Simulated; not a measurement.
Computed results, one entry a study.

```json
{"subject": "Nb wire along [110], 11 atoms a period: bands along the axis", "lattice_ang": [[13.42, 0.0, 0.0], [0.0, 11.481, -0.0], [0.0, -0.0, 4.4187]], "atoms": [["Nb", 0.2695, 0.5, 1.0], ["Nb", 0.3802, 0.683, 1.0], ["Nb", 0.5, 0.5, 0.0], ["Nb", 0.6198, 0.683, 1.0], ["Nb", 0.7305, 0.5, 0.0], ["Nb", 0.38, 0.5, 0.5], ["Nb", 0.5, 0.2954, 0.5], ["Nb", 0.5, 0.7046, 0.5], ["Nb", 0.62, 0.5, 0.5], ["Nb", 0.3802, 0.317, 0.0], ["Nb", 0.6198, 0.317, 0.0]], "method": "DFT PBE, plane waves, PAW; relaxation of a wire's period; PAW set soft_1 (and 1 further level or step)", "program": "unnamed code", "settings_of_one_run": "cutoff 420 eV, 1×1×18 k-mesh, Fermi-Dirac occupations, smearing width 0.05 eV, PAW set soft 1", "cost": "2 runs, 3.1 min in all on 4 threads of Arm Neoverse V1, shared host (the runs of this entry)", "notes": "Values taken over the cell’s volume include its vacuum.", "results": {"cell_length_pbe": "4.419 Å", "ballistic_conductance_by_band_crossings_a_lower_bound_pbe": "4 G₀"}}
```

[Logs are printed without paths, hosts, clocks, repeated set-up lines and the standing remarks that a program may print on its own settings, such as how far it seeks lower states.]

[Hosts, paths, dates, database ids (printed as entryN), source tags and the programs' standing remarks are cut or masked in the printed files.]
